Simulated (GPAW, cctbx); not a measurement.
# NbIr3: deformation density and structure factors from DFT

Aim: compute the bonding part of the density of NbIr3, find which reflections carry it, and see how it biases an ordinary refinement.

The structure was built from the Cu3Au structure type, with a starting volume within about 10 % of a database entry's, and then relaxed; it need not be the stable form. All numbers below are calculated.

## 1. Relax the structure

The density hangs on the geometry, so cell and atoms are relaxed first, with the symmetry held. The cutoff is set higher than for the density because stress converges slowly with plane waves.

Settings: GPAW 26.7.0, PBE, 570 eV, 5×5×5 k-points, Fermi–Dirac width 0.1 eV, BFGS to 0.03 eV/Å.

```text
cell
1.0
     3.851258142    0.000000000    0.000000000
     0.000000000    3.851258142    0.000000000
     0.000000000    0.000000000    3.851258142
Nb Ir
1 3
Direct
0.000000000 0.000000000 0.000000000
0.000000000 0.500000000 0.500000000
0.500000000 0.000000000 0.500000000
0.500000000 0.500000000 0.000000000
```

```console
$ OMP_NUM_THREADS=1 mpirun -n 4 gpaw python run.py > gpaw.log
```

```text
BFGS:    0      -40.846803        1.616483
BFGS:    1      -40.940195        1.042831
BFGS:    2      -41.011376        0.065876
BFGS:    3      -41.011753        0.002661
cell  3.9172 3.9172 3.9172  90.00 90.00 90.00
volume 60.107 A^3, largest force 0.000 eV/A, largest stress 0.03 GPa
```

After 3 steps the volume has changed by +5.2 % and the energy by -0.165 eV; the largest stress left is 0.03 GPa. It took 41 s on 4 cores of Arm Neoverse N1 (shared host), peak memory 0.76 GiB.

Relaxed structure: Pm-3m (no. 221), a = 3.9172 Å, b = 3.9172 Å, c = 3.9172 Å, α = 90.00°, β = 90.00°, γ = 90.00°.

| atom | mult. | x | y | z |
| --- | --- | --- | --- | --- |
| Ir1 | 3 | 0 | 1/2 | 1/2 |
| Nb1 | 1 | 0 | 0 | 0 |

## 2. Density and charge transfer

X-rays see the whole electron density, so the PAW density is rebuilt with its core regions. Subtracting spherical free atoms from the same code cancels the cores and leaves the deformation density Δρ, the part due to bonding.

Settings: PBE, 450 eV, 6×6×6 k-points, Fermi–Dirac width 0.1 eV; primitive cell of 4 atoms.

```console
$ OMP_NUM_THREADS=1 mpirun -n 4 gpaw python run.py > gpaw.log
```

```text
|iter:   1|       0s |  -43.064900 | +0.23 |       |
|iter:   2|       1s |  -42.402379 | -1.87 | -1.25 |
|iter:   3|       2s |  -40.955421 | -1.33 | -1.30 |
...
|iter:   9|       7s |  -40.947590c| -6.09 | -3.99 |
|iter:  10|       7s |  -40.947591c| -7.15 | -5.06c|
|iter:  11|       8s |  -40.947591c| -7.56c| -5.51c|
```

```text
grid (40, 40, 40)  electrons 272.000  moved by bonding 1.213 e
deformation density beyond 0.5 A of the nuclei: max 0.293, min -0.199 e/A^3
atom        x       y       z   Voronoi charge  moment
Ir1    0.0000  0.5000  0.5000     -0.134       0.00
Ir2    0.5000  0.0000  0.5000     -0.134       0.00
Ir3    0.5000  0.5000  0.0000     -0.134       0.00
Nb4    0.0000  0.0000  0.0000      0.401       0.00
mean inner potential of superposed free atoms 35.981 V
total magnetic moment 0.000 muB
```

Deformation density in a plane through the shortest contact of the Ir atom at the origin, in 0.01 e/Å³ (clipped at ±99); x from -1.6 to 4.4 Å, y from 2.4 down to -2.4 Å:

```text
  3   3  -4   1   .  30   0   1   1   0  30   .   1  -4   3   3
  2   3   0  -3 -11   1  -1   0   0  -1   1 -11  -3   0   3   2
  2   2   2   3   1   1   0  -1  -1   0   1   1   3   2   2   2
  2   2   2   3   2   1   0  -1  -1   0   1   2   3   2   2   2
  2   2   0  -3 -10   0  -1   0   0  -1   0 -10  -3   0   2   2
  3   3  -3   2   .  30   1   1   1   1  30   .   2  -3   3   3
  1   2 -10   .   .   . -11   2   2 -11   .   .   . -10   2   1
  1   1   0  30   .   2  -3   3   3  -3   2   .  30   0   1   1
  0   0  -1   0 -10  -3   0   2   2   0  -3 -10   0  -1   0   0
 -1  -1   0   1   2   3   2   2   2   2   3   2   1   0  -1  -1
 -1  -1   0   1   1   3   2   2   2   2   3   1   1   0  -1  -1
  0   0  -1   1 -11  -3   0   3   3   0  -3 -11   1  -1   0   0
  1   1   0  29   .   1  -4   3   3  -4   1   .  29   0   1   1
```

Atoms in or within 0.15 Å of the plane: Ir (0.0, 0.0), Ir (2.8, 0.0) Å. Dots mark points within about 0.45 Å of a nucleus; large values next to them are atomic features.

Ir gains most (-0.13 e) and Nb loses most (+0.40 e), as electronegativity suggests. Along the shortest contact from the Ir atom at the map's origin, Ir–Ir at 2.77 Å, Δρ is +0.04 e/Å³ at the midpoint: little piles up between the atoms. At the midpoints of other shortest contacts it is +0.05 (Ir–Nb, 2.77 Å) e/Å³. Point values carry grid noise of about 0.01 e/Å³. The run needed 11 iterations, 18 s.

## 3. Structure factors

The Fourier components of Δρ, added to those of the free atoms, give the static X-ray structure factors; the Mott–Bethe relation turns them into the Fourier components V of the potential that fast electrons feel.

```text
static structure factors of the conventional cell: F in electrons, V (Mott-Bethe) in volts
   h  k  l      d  |F| table  |F| free   |F| DFT   change   |V| free  |V| DFT  change %
   0  1  0  3.9172    34.728    34.746    34.958    0.212     1.467    1.219    -16.9
   0  1  1  2.7699    33.430    33.391    33.678    0.287     1.527    1.359    -11.0
   1  1  1  2.2616   221.961   221.700   221.246   -0.454    19.619   19.796      0.9
   0  2  0  1.9586   212.633   212.374   211.915   -0.459    17.442   17.576      0.8
   0  2  1  1.7518    30.464    30.405    30.450    0.045     1.309    1.299     -0.8
   1  2  1  1.5992    29.697    29.627    29.516   -0.111     1.243    1.264      1.7
   0  2  2  1.3849   186.433   186.345   186.435    0.091    12.528   12.515     -0.1
   1  2  2  1.3057    27.711    27.620    27.444   -0.176     1.089    1.112      2.1
   0  3  0  1.3057    27.711    27.620    27.508   -0.112     1.089    1.104      1.3
   0  3  1  1.2387    27.120    27.030    27.013   -0.017     1.050    1.052      0.2
   1  3  1  1.1811   173.043   172.996   173.145    0.150    10.531   10.515     -0.2
   2  2  2  1.1308   169.285   169.237   169.359    0.122    10.020   10.008     -0.1
   0  3  2  1.0864    25.504    25.439    25.431   -0.008     0.951    0.951      0.1
   1  3  2  1.0469    25.013    24.960    24.971    0.011     0.923    0.922     -0.1
```

The largest X-ray change is -0.46 e on 020, 0.2 % of |F|. For electrons V goes as (Z − F)/g², so a change of F counts against Z − F, which is small at low angle and wherever the atoms' terms cancel: |V| of 010 moves by -16.9 % (1.47 to 1.22 V) against +0.6 % in |F|. The tabulated Hartree–Fock atoms differ from the free DFT atoms by up to 0.26 e, so the choice of reference atom matters too.

## 4. How cheap can the run be?

Cutoff and k-mesh: one is changed at a time, to find what the result needs.

```
         run  ΔF 020 (e)  ΔF 111 (e)  ΔF 011 (e)  q(Ir) (e)  moved (e)  time
450 eV 6×6×6      -0.459      -0.454      +0.287     -0.134      1.213  18 s
250 eV 6×6×6      -0.474      -0.477      +0.283     -0.133      1.249  11 s
350 eV 6×6×6      -0.459      -0.455      +0.287     -0.134      1.196  16 s
750 eV 6×6×6      -0.459      -0.454      +0.287     -0.134      1.188  29 s
450 eV 2×2×2      -0.383      -0.438      +0.290     -0.145      1.245  11 s
450 eV 3×3×3      -0.453      -0.464      +0.291     -0.135      1.196  11 s
```

Within 0.01 e of the base on all three: 350 eV 6×6×6 and 750 eV 6×6×6. The largest error, 0.076 e, comes with 450 eV 2×2×2. Times are from shared hosts.

## 5. What a spherical-atom refinement makes of it

Routine crystallography fits spherical atoms. To see the bias, intensities are simulated from tabulated atoms plus the DFT change ΔF, so that bonding alone can misfit (2006 reflections of the full sphere, merged to the counts below, to 0.5 Å, 1.5 % proportional noise plus counting noise, assumed isotropic U as listed, Δρ smeared by the mean U) and refined with cctbx over different ranges.

```
                    range  data      R1  GooF  U Ir1 (true 0.0055)  U Nb1 (true 0.007)  largest shift (Å)  Δρ max, min (e/Å³)
                 all data    76  0.0023  1.00               0.0055              0.0070             0.0000         0.32, -0.49
 low resolution, d > 0.84    22  0.0026  1.28               0.0056              0.0071             0.0000         0.25, -0.31
     high order, d < 0.75    46  0.0022  0.89               0.0055              0.0070             0.0000         0.26, -0.44
occupancies free, d > 0.7    33  0.0024  1.12               0.0055              0.0070             0.0000         0.30, -0.30
```

With all data GooF is 1.00, so at this noise the bonding hardly shows; the top residual peak, near noise level, lies 0.50 Å from Ir and 2.44 Å from Ir. No U is off by more than 3 s.u. at low resolution. Symmetry fixes every coordinate, so the shifts are zero by construction. With Ir1 held at 1 and the scale free, the other occupancies refine to Nb1 0.999(0.003), within three s.u. of full.

## 6. Answer

Bonding moves 1.21 e in the primitive cell of NbIr3 and changes the structure factors of the conventional cell in the table above by at most 0.46 e (020, 0.2 %), and among reflections above 2 % of the strongest by up to 0.9 % (011). The shortest bond, Ir–Ir, has Δρ = +0.04 e/Å³ at its midpoint. Within 0.01 e of the base on all three: 350 eV 6×6×6 and 750 eV 6×6×6. The largest error, 0.076 e, comes with 450 eV 2×2×2. With all data GooF is 1.00, so at this noise the bonding hardly shows. Limits: static density, frozen cores, no spin–orbit coupling.

[Outputs are excerpts: Python notices, other lines and further rows are left out; steps that failed or that the build refused (PBEsol, TPSS) are not shown.]

[Logs are printed without paths, hosts, clocks, repeated set-up lines and the standing remarks that a program may print on its own settings, such as how far it seeks lower states.]
